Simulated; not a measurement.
Computed results, one entry a study.

**Zr2COF MXene bilayer (AB) in a perpendicular field**

The cell holds 10 atoms: 2 F, 4 Zr, 2 C and 2 O. Its edges and angles: a = 3.271 Å, b = 3.271 Å, c = 30.763 Å, α = 90.0°, β = 90.0°, γ = 120.0°. Regions: layer 1: Zr2COF MXene, 5 atoms (1 F, 2 Zr, 1 C and 1 O); layer 2: Zr2COF MXene, 5 atoms (1 F, 2 Zr, 1 C and 1 O). Vacuum lies along c.

```xyz
10
Lattice="3.2714 0.0000 0.0000 -1.6357 2.8331 0.0000 0.0000 0.0000 30.7633" Properties=species:S:1:pos:R:3
F     0.0000    1.8888    9.0000
Zr    1.6357    0.9444   10.3263
C     0.0000    0.0000   11.5600
Zr    0.0000    1.8888   12.9752
O     1.6357    0.9444   13.9652
F     1.6357    0.9444   16.8560
Zr    0.0000    0.0000   18.1349
C     0.0000    1.8888   19.3716
Zr    1.6357    0.9444   20.7992
O     0.0000    0.0000   21.7633
```

| Item | Value |
| --- | --- |
| method | plane-wave DFT, PBE-D3(BJ), built-in PAW (and 2 further levels or steps) |
| program | unnamed code |
| settings of one run | cutoff 420 eV, 18×18×1 k-mesh, smearing width 0.02585 eV, 2 layers, stack Zr2COF MXene bilayer (AB), PAW set soft 2 |
| cost | 11 runs, 24 min in all on 4 threads of Arm Neoverse V1, shared host (the runs of this entry) |
| notes | The program’s warnings: xc potential rough in thin density. There is no gap over 0.03 eV, with or without the field. The first relaxation ran with spin and lost its moment, and the later runs have none; other magnetic states were not tried. Spin-orbit coupling is left out. The MXene’s terminations sit over the metal atoms of its far layer; the site over carbon or nitrogen, which some compounds prefer, was not run. |
| gap without field | none |
| work function, upper face | 5.21 eV |
| step between the vacuum levels | 1.51 eV |
| equivalent conductor thickness, atoms held | 13.4 Å |
| equivalent conductor thickness, atoms relaxed | 14.0 Å |

The induced dipole equals that of a perfect conductor 13.41 Å thick, while the outer atoms lie 12.76 Å apart. The two faces differ: the vacuum level above lies 1.51 eV higher than the one below.

[Logs are printed without paths, hosts, clocks, repeated set-up lines and the standing remarks that a program may print on its own settings, such as how far it seeks lower states.]

[Hosts, paths, dates, database ids (printed as entryN), source tags and the programs' standing remarks are cut or masked in the printed files.]

[Maps of the electrostatic potential energy from the program leave out the sawtooth potential of an applied field or a dipole correction, so their vacuum need not be flat; planar profiles and work functions include it.]
